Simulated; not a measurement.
# A low-energy model for K2TcCl6 (started from the K2PtCl6 type) (Fm-3m): bands, U and J

How strongly is the local Coulomb interaction screened in K2TcCl6 (started from the K2PtCl6 type) (Fm-3m)?

Program: an electronic-structure code. Level of theory: non-magnetic LDA, then constrained RPA, plane waves, PAW. Results are calculated unless marked as measured.

The structure was built from a prototype and need not be the compound's stable phase.

### Step 1. The starting structure

It takes space group Fm-3m (No. 225, cubic). Conventional cell: a = 9.324 Å, b = 9.324 Å, c = 9.324 Å, α = 90.00°, β = 90.00°, γ = 90.00°. Nearest to K lie 12 Cl at 3.30 Å. Tc has 6 Cl at 2.31 Å nearest. Nearest to Cl lie 1 Tc at 2.31 Å and 4 K at 3.30 Å. Farther neighbours and most contacts between anions are not listed.

The structure was relaxed with LDA. The structure type comes from a generator and need not be one that this composition takes. The structure was generated from a model, not taken from a measurement. The runs that relaxed it are not among those shown. The program's search for lower electronic states was switched off, so nothing shows that the state found is the lowest. The default PAW set here is soft_2. Its files were made with PBE.

### Step 2. LDA bands and orbital weights

This step: DFT, LDA, plane waves, PAW.

input.yaml

```yaml
crystal:
  lattice:
    - [4.66207492, 0.0, 4.66207492]
    - [4.66207492, 4.66207492, 0.0]
    - [0.0, 4.66207492, 4.66207492]
  atoms:
    - { symbol: K, position: [0.25, 0.25, 0.25] }
    - { symbol: K, position: [0.75, 0.75, 0.75] }
    - { symbol: Tc, position: [0.0, 0.0, 0.0] }
    - { symbol: Cl, position: [0.2477198361, 0.2477198361, 0.7522801639] }
    - { symbol: Cl, position: [0.7522801639, 0.7522801639, 0.2477198361] }
    - { symbol: Cl, position: [0.2477198361, 0.7522801639, 0.2477198361] }
    - { symbol: Cl, position: [0.7522801639, 0.2477198361, 0.7522801639] }
    - { symbol: Cl, position: [0.7522801639, 0.2477198361, 0.2477198361] }
    - { symbol: Cl, position: [0.2477198361, 0.7522801639, 0.7522801639] }
kpoints:
  mp_grid: { grid: [4, 4, 4] }
  band_path:
    path:
      - [[0.0, 0.0, 0.0], [0.5, 0.0, 0.5], [0.625, 0.25, 0.625]]
      - [[0.375, 0.375, 0.75], [0.0, 0.0, 0.0], [0.5, 0.5, 0.5], [0.5, 0.25, 0.75], [0.5, 0.0, 0.5]]
    npoints: 10
hamiltonian:
  xc: lda
scf:
  occupations: { method: gaussian, width: 0.08 }
  n_extra_bands: 19
  max_iter: 150
  lower_state_search: "off"
output:
  eigenvalues: true
  forces: true
  stress: true
  fatbands: true
  write_density: true
  write_potential: true
  elf: true
  volumetric_format: npy
```

The run is started by

```
$ dft run input.yaml --threads 4 --pin off --max-ram 14745MiB --backend cpu --events-out ev --progress --plain --runs-dir out
```

Numbers of over 12 decimals in the logs are rounded to 6 here.

The program printed:

```text
scf.n_extra_bands = 19 over 38 filled bands (N_el = 75.0): the run solves 57 bands
Engine: dft, aarch64-unknown-linux-gnu
Pseudopotentials: kind: paw
Pseudopotential: K, paw, valence charge 9, recommended cutoff 420 eV (normal), K.paw
Pseudopotential: Tc, paw, valence charge 15, recommended cutoff 500 eV (normal), Tc.paw
Pseudopotential: Cl, paw, valence charge 7, recommended cutoff 420 eV (normal), Cl.paw
Functional definition: SPW92
  exchange = slater_x
  correlation = pw_c
Crystal: 9 atoms, lattice volume = 202.660 Å³
Basis set: ecut = 500 eV, 5065 PW (Γ)
Bands: 57, of which v1, the nominal top of the filled ones, is band 38 counted from 1 (37 counted from 0)
Symmetry: 48 space group operations
Space group: Fm-3m (ITA 225), of the structure as read, at distance tolerance 5.9e-5 Å
k-points: 8 of 64
Non-local potential: K, projectors of the file, l = 0: 3, l = 1: 2, l = 2: 2
Non-local potential: Tc, projectors of the file, l = 0: 3, l = 1: 3, l = 2: 2, l = 3: 2
Non-local potential: Cl, projectors of the file, l = 0: 2, l = 1: 2, l = 2: 2
PAW form: soft (Blöchl's): semilocal exchange-correlation on the pseudo side does not see the compensation charge
PAW frozen core: K, regenerated for the run's functional, and the local potential with it (the file was generated under x = pbe(κ = 0.804, μ = 0.219515), c = pbe(β = 0.066725))
PAW frozen core: Tc, regenerated for the run's functional, and the local potential with it (the file was generated under x = pbe(κ = 0.804, μ = 0.219515), c = pbe(β = 0.066725))
PAW frozen core: Cl, regenerated for the run's functional, and the local potential with it (the file was generated under x = pbe(κ = 0.804, μ = 0.219515), c = pbe(β = 0.066725))
PAW one-centre angular grid: K, 110 points (default); XC on 64 Gauss nodes
PAW one-centre angular grid: Tc, 590 points (default); XC on 64 Gauss nodes
PAW one-centre angular grid: Cl, 110 points (default); XC on 64 Gauss nodes
Initial density: superposition of atomic densities (chi_scale 0.1, normalization cell, long waves kept (reshape's long-wave potential 0.01 eV rms))
Initial wavefunctions: pseudopotential atomic-orbital guess
Functional: x = slater, c = lda
SCF iter   1: F=—  HF=-14557.132433 eV  |F-HF|=—  |Δ(HF+E_count)|=         —  Δρ=9.84e-2  dr2=4.78e1  ethr=3.10e-3  ⟨swp⟩=7.1  Hψ=2132  notcnv=0  defer=36
preconditioner: auto → Kerker (q_TF=auto, 2.312 Å⁻¹)  [metal: Δε(μ)=0.021 eV  Ē_g=13.233 eV  σ=0.080 eV  W_gap=0.14  n_scr=50 (ndim 8)  ℏωp=20.7 eV  f_vac=0.000  D(μ)=14.89/eV (n_scr^D=168)]
SCF iter   2: F=—  HF=-14552.447918 eV  |F-HF|=—  |Δ(HF+E_count)|=    4.68e0  Δρ=4.95e-2  dr2=1.41e1  ethr=3.10e-3  ⟨swp⟩=3.0  Hψ=943  notcnv=0  defer=89
preconditioner: auto → Resta (q_TF=auto, 2.312 Å⁻¹)  ε∞=3.4  [insulator: Δε(μ)=0.110 eV  Ē_g=13.399 eV  σ=0.080 eV  W_gap=0.54  n_scr=50 (ndim 8)  ℏωp=20.7 eV  f_vac=0.000  D(μ)=8.55/eV (n_scr^D=64)  ε∞_Penn≈3.4]
SCF iter   3: F=—  HF=-14549.847975 eV  |F-HF|=—  |Δ(HF+E_count)|=    2.60e0  Δρ=1.44e-2  dr2=8.26e-1  ethr=3.10e-3  ⟨swp⟩=3.9  Hψ=780  notcnv=0  defer=89
SCF iter   4: F=—  HF=-14549.649582 eV  |F-HF|=—  |Δ(HF+E_count)|=   1.98e-1  Δρ=2.90e-3  dr2=2.48e-2  ethr=1.10e-3  ⟨swp⟩=2.8  Hψ=615  notcnv=0  defer=93
SCF iter   5: F=—  HF=-14549.643350 eV  |F-HF|=—  |Δ(HF+E_count)|=   6.23e-3  Δρ=1.16e-3  dr2=5.00e-3  ethr=3.30e-5  ⟨swp⟩=2.0  Hψ=606  notcnv=0  defer=93
SCF iter   6: F=—  HF=-14549.642934 eV  |F-HF|=—  |Δ(HF+E_count)|=   4.16e-4  Δρ=3.43e-4  dr2=3.87e-4  ethr=6.67e-6  ⟨swp⟩=2.0  Hψ=379  notcnv=0  defer=93
SCF iter   7: F=—  HF=-14549.642874 eV  |F-HF|=—  |Δ(HF+E_count)|=   5.96e-5  Δρ=1.30e-4  dr2=6.22e-5  ethr=5.16e-7  ⟨swp⟩=2.4  Hψ=624  notcnv=0  defer=93
SCF iter   8: F=—  HF=-14549.642650 eV  |F-HF|=—  |Δ(HF+E_count)|=   2.24e-4  Δρ=2.95e-5  dr2=3.09e-6  ethr=8.29e-8  ⟨swp⟩=2.0  Hψ=472  notcnv=0  defer=93
SCF iter   9: F=-14549.642650 eV  HF=-14549.642650 eV  |F-HF|=3.60e-8  |Δ(HF+E_count)|=   5.14e-7  Δρ=3.57e-6  dr2=4.23e-8  ethr=1.33e-10  ⟨swp⟩=20.0  Hψ=4052  notcnv=0
SCF 1 converged in 9 iterations: F = -14549.642650 eV  dr2 = 4.23e-8
  greatest PAW one-centre occupation: 0.991 electrons in one spin orbital (limit 2), on the Tc atom at site 2 (counted from 0), in its partial waves of l = 0
NSCF: frozen V_eff on 62 k-points
SCF converged after 9 iterations
Free energy (F): -14549.642650 eV
Harris-Foulkes:  -14549.642650 eV  (|F-HF|=3.60e-8)
Internal energy: -14549.604969 eV  (E = F + TS)
E sigma→0 (E₀):  -14549.623809 eV
Entropy (-TS):   -0.037681 eV (-4.187 meV/atom)
Fermi energy:    5.503351 eV
--- Per-component energies (eV) ---
  E_band       = -531.713049
  E_kinetic    = 2097.759631
  E_local      = -4815.386919  (includes V_loc(G=0)·N_el)
  E_nonlocal   = 506.138241
  E_hartree    = 1601.295997
  E_xc         = -1138.318823
  E_vxc        = -1348.725483  (∫ρ·V_xc dr)
  E_paw        = -8400.098027  (= ΣΔE_a)
  E_vpaw       = -174.096091  (= ΣTr[D̂ρ^β])
  E_aug_tail   = 0.000255  (compensation charges beyond the density's cutoff)
  E_ewald      = -4403.164994
  E_core_change = 2.169671  (= ΣΔE_core)
  E_smearing   = -0.037681  (= −TS)
  E_closure    = -0.000000  (closes the sum)
  Σ components = -14549.642650   (vs F -14549.642650, Δ=0.00e0)
--- Forces (eV/Å), atoms counted from 1 ---
  atom   1  K     -0.00000000     0.00000000     0.00000000
  atom   2  K      0.00000000     0.00000000     0.00000000
  atom   3  Tc    -0.00000000    -0.00000000    -0.00000000
  atom   4  Cl    -0.00195587     0.00000000    -0.00000000
  atom   5  Cl     0.00195587    -0.00000000     0.00000000
  atom   6  Cl    -0.00000000     0.00000000    -0.00195587
  atom   7  Cl    -0.00000000     0.00000000     0.00195587
  atom   8  Cl    -0.00000000    -0.00195587     0.00000000
  atom   9  Cl     0.00000000     0.00195587     0.00000000
  max |Σ_I F_I| component: 6.51e-18 eV/Å
--- Stress (GPa, compression-positive) ---
       -0.005206      -0.000000      -0.000000
       -0.000000      -0.005206       0.000000
       -0.000000      -0.000000      -0.005206
  P = ⅓ Tr σ = -0.0052 GPa (-0.052 kbar)
--- Band table (eV; the first three rows and the last of 8) ---
  k-point 0: bands = [... 34 lower, 4.0826, 4.0826, 5.0955, 5.0955, 5.0955, 8.7936, 8.7936, 9.5735, ... 15 higher]
  k-point 1: bands = [... 34 lower, 3.7803, 3.9072, 5.2525, 5.3279, 5.3279, 8.5515, 8.5515, 10.2352, ... 15 higher]
  k-point 2: bands = [... 34 lower, 3.6622, 3.6622, 5.3315, 5.4828, 5.4828, 8.3620, 8.3620, 11.3100, ... 15 higher]
  k-point 7: bands = [... 34 lower, 3.5793, 3.5793, 5.5118, 5.5118, 5.8794, 7.7997, 8.4723, 12.2841, ... 15 higher]
```

The job ended after 12 s (4 threads of Arm Neoverse V2, shared host; peak memory 0.85 GiB; 47 s of CPU time).

In the SCF lines HF is the Harris–Foulkes energy and dr2 the Hartree energy of the density residual, in eV; the loop may stop once dr2 is under the threshold and the program's other checks hold. Hψ counts applications of the Hamiltonian.

This step gave:

```
pressure : -0.005206 GPa
```

The electronic bands at the labelled points (eV, zero at the Fermi level):

| point | band 34 | band 35 | band 36 | band 37 | band 38 | band 39 | band 40 | band 41 |
| --- | --- | --- | --- | --- | --- | --- | --- | --- |
| Γ | -1.42 | -1.42 | -1.42 | -0.41 | -0.41 | -0.41 | 3.29 | 3.29 |
| halfway | -1.89 | -1.89 | -1.44 | -0.44 | 0.04 | 0.04 | 2.58 | 3.29 |
| X | -2.05 | -2.05 | -1.46 | -0.46 | 0.38 | 0.38 | 1.94 | 3.29 |
| halfway | -2.23 | -2.04 | -1.52 | -0.39 | 0.35 | 0.35 | 2.02 | 3.22 |
| U | -2.33 | -2.00 | -1.67 | -0.24 | 0.26 | 0.29 | 2.23 | 3.06 |
| jump to K | -2.33 | -2.00 | -1.67 | -0.24 | 0.26 | 0.29 | 2.23 | 3.06 |
| halfway | -1.82 | -1.80 | -1.65 | -0.15 | -0.10 | -0.10 | 2.89 | 3.00 |
| Γ | -1.42 | -1.42 | -1.42 | -0.41 | -0.41 | -0.41 | 3.29 | 3.29 |
| halfway | -1.72 | -1.72 | -1.60 | -0.25 | -0.18 | -0.18 | 3.05 | 3.05 |
| L | -1.90 | -1.84 | -1.84 | -0.17 | -0.02 | -0.02 | 2.86 | 2.86 |
| halfway | -2.02 | -1.97 | -1.92 | -0.06 | -0.01 | 0.20 | 2.56 | 2.92 |
| W | -2.37 | -1.92 | -1.92 | 0.01 | 0.01 | 0.38 | 2.30 | 2.97 |
| halfway | -2.25 | -2.18 | -1.58 | -0.31 | 0.27 | 0.38 | 2.09 | 3.16 |
| X | -2.05 | -2.05 | -1.46 | -0.46 | 0.38 | 0.38 | 1.94 | 3.29 |

Of the projections kept (Tc 4d, Cl 3p), the largest for each band there; the rest of the weight can lie on other orbitals:

| point | band 34 | band 35 | band 36 | band 37 | band 38 | band 39 | band 40 | band 41 |
| --- | --- | --- | --- | --- | --- | --- | --- | --- |
| Γ | Cl 3p 1.00 | Cl 3p 1.00 | Cl 3p 1.00 | Tc 4d 0.73 | Tc 4d 0.73 | Tc 4d 0.73 | Tc 4d 0.49 | Tc 4d 0.49 |
| X | Cl 3p 0.99 | Cl 3p 0.99 | Cl 3p 1.00 | Tc 4d 0.76 | Tc 4d 0.64 | Tc 4d 0.64 | Tc 4d 0.56 | Tc 4d 0.50 |
| U | Cl 3p 0.98 | Cl 3p 0.99 | Cl 3p 0.99 | Tc 4d 0.71 | Tc 4d 0.64 | Tc 4d 0.64 | Tc 4d 0.54 | Tc 4d 0.51 |
| K | Cl 3p 0.98 | Cl 3p 0.99 | Cl 3p 0.99 | Tc 4d 0.71 | Tc 4d 0.64 | Tc 4d 0.64 | Tc 4d 0.54 | Tc 4d 0.51 |
| Γ | Cl 3p 1.00 | Cl 3p 1.00 | Cl 3p 1.00 | Tc 4d 0.73 | Tc 4d 0.73 | Tc 4d 0.73 | Tc 4d 0.49 | Tc 4d 0.49 |
| L | Cl 3p 1.00 | Cl 3p 0.99 | Cl 3p 0.99 | Tc 4d 0.70 | Tc 4d 0.68 | Tc 4d 0.68 | Tc 4d 0.52 | Tc 4d 0.52 |

Valence density in the ac plane of the conventional cell at fractional y = 0.000, with atoms of Tc and Cl within 0.2 Å of it. It is the smooth field of the valence electrons, not physical close to the nuclei.

Ten steps, logarithmic in the rise over the least value, from '0' (0.0 e/Å³) to '9' (7.1 e/Å³), each cell a mean:
```
99646656641000012566665589
87434666531000002456654467
54322344311122111234432245
65321111112345431111111345
66521000013566642100002466
46531000024664653100002465
66531000024665653100002466
65421000113566642100011356
33211222222455432222211123
11113455433466533345532111
00024666644799854566653100
00135645655899965664664100
00125666655899964665664100
00024566544678743466653100
21112344322455432234431112
54311111113456532111111234
66421000024666652100001356
46531000024654653100002466
56531000024666653100002466
66421000113566542100011356
54322222111233321122222245
65333455321111111345543346
98545666531000002466664479
99656646641000013564565589
```
Columns run along a (9.3 Å), rows up along c (9.3 Å), edges of the conventional cell, whose origin can differ from the input's. Atoms in or near the plane, at fractional coordinates: Tc at (0.00, 0.00), Tc at (0.50, 0.50), Cl at (0.25, 0.00), Cl at (0.75, 0.50), Cl at (0.25, 0.50), Cl at (0.75, 0.00), Cl at (0.00, 0.25), Cl at (0.50, 0.75), Cl at (0.00, 0.75), Cl at (0.50, 0.25).

Electrostatic potential energy in the ac plane of the conventional cell at fractional y = 0.000, with atoms of Tc and Cl within 0.2 Å of it. With pseudopotentials it is smooth inside the atoms' cores, unlike the true potential.

Ten even steps from '_' (-54 eV) to '@' (11 eV), each cell a mean:
```
____++%%**::__..++%%@@@@@@@@@@@@@@##--__..==%%##::__
..==##%%%%**==++%%@@@@@@@@@@@@@@@@%%**==++##%%%%**::
##%%@@@@@@@@%%@@@@@@@@@@@@@@@@@@@@@@@@%%@@@@@@@@%%##
**%%@@@@@@@@@@@@@@@@@@@@%%##%%@@@@@@@@@@@@@@@@@@%%##
::==%%@@@@@@@@@@@@@@@@**--::++%%@@@@@@@@@@@@@@@@**::
__::**@@@@@@@@@@@@@@%%==____::**@@@@@@@@@@@@@@%%==__
..--##@@@@@@@@@@@@@@%%==..__::##@@@@@@@@@@@@@@%%++..
==**@@@@@@@@@@@@@@@@@@##====**%%@@@@@@@@@@@@@@@@%%++
%%@@@@@@@@@@@@@@@@@@@@%%%%##%%@@@@@@@@@@@@@@@@@@@@@@
@@@@@@@@@@%%####%%@@@@##**++##%%@@@@%%##%%@@@@@@@@@@
@@@@@@@@%%==::--**%%##==____::**%%##==::--**@@@@@@@@
@@@@@@@@**::____--##**..______==##**..__..==%%@@@@@@
@@@@@@@@##--__..==%%##::______++%%**::__..++%%@@@@@@
@@@@@@@@%%**==++##%%%%**::..==##%%%%**==++%%@@@@@@@@
@@@@@@@@@@@@%%@@@@@@@@%%####%%@@@@@@@@%%@@@@@@@@@@@@
##%%@@@@@@@@@@@@@@@@@@%%##**%%@@@@@@@@@@@@@@@@@@@@%%
::++%%@@@@@@@@@@@@@@@@**::::==%%@@@@@@@@@@@@@@@@**--
__::**@@@@@@@@@@@@@@%%==____::**@@@@@@@@@@@@@@%%==__
__::##@@@@@@@@@@@@@@%%++....--##@@@@@@@@@@@@@@%%==..
==**%%@@@@@@@@@@@@@@@@%%++==**@@@@@@@@@@@@@@@@@@##==
##%%@@@@@@@@@@@@@@@@@@@@@@%%@@@@@@@@@@@@@@@@@@@@%%%%
++##%%@@@@%%##%%@@@@@@@@@@@@@@@@@@@@%%####%%@@@@##**
__::**%%##==::--**@@@@@@@@@@@@@@@@%%==::--**%%##==__
____==##**..__..==%%@@@@@@@@@@@@@@**::____--##**..__
```
Columns run along a (9.3 Å; values clipped at the 3rd and 97th percentile), rows up along c (9.3 Å), edges of the conventional cell, whose origin can differ from the input's. Atoms in or near the plane, at fractional coordinates: Tc at (0.00, 0.00), Tc at (0.50, 0.50), Cl at (0.25, 0.00), Cl at (0.75, 0.50), Cl at (0.25, 0.50), Cl at (0.75, 0.00), Cl at (0.00, 0.25), Cl at (0.50, 0.75), Cl at (0.00, 0.75), Cl at (0.50, 0.25).

(Part 1 of 3 ends here.)

[Paths, hosts, dates, memory and timing lines, banners, echoed tables and standing remarks are left out of the program output.]

[Logs are printed without paths, hosts, clocks, repeated set-up lines and the standing remarks that a program may print on its own settings, such as how far it seeks lower states.]

[Runs of the session that timed out or met a known fault of the program may be left out.]

[Hosts, paths, dates, database ids (printed as entryN), source tags and the programs' standing remarks are cut or masked in the printed files.]
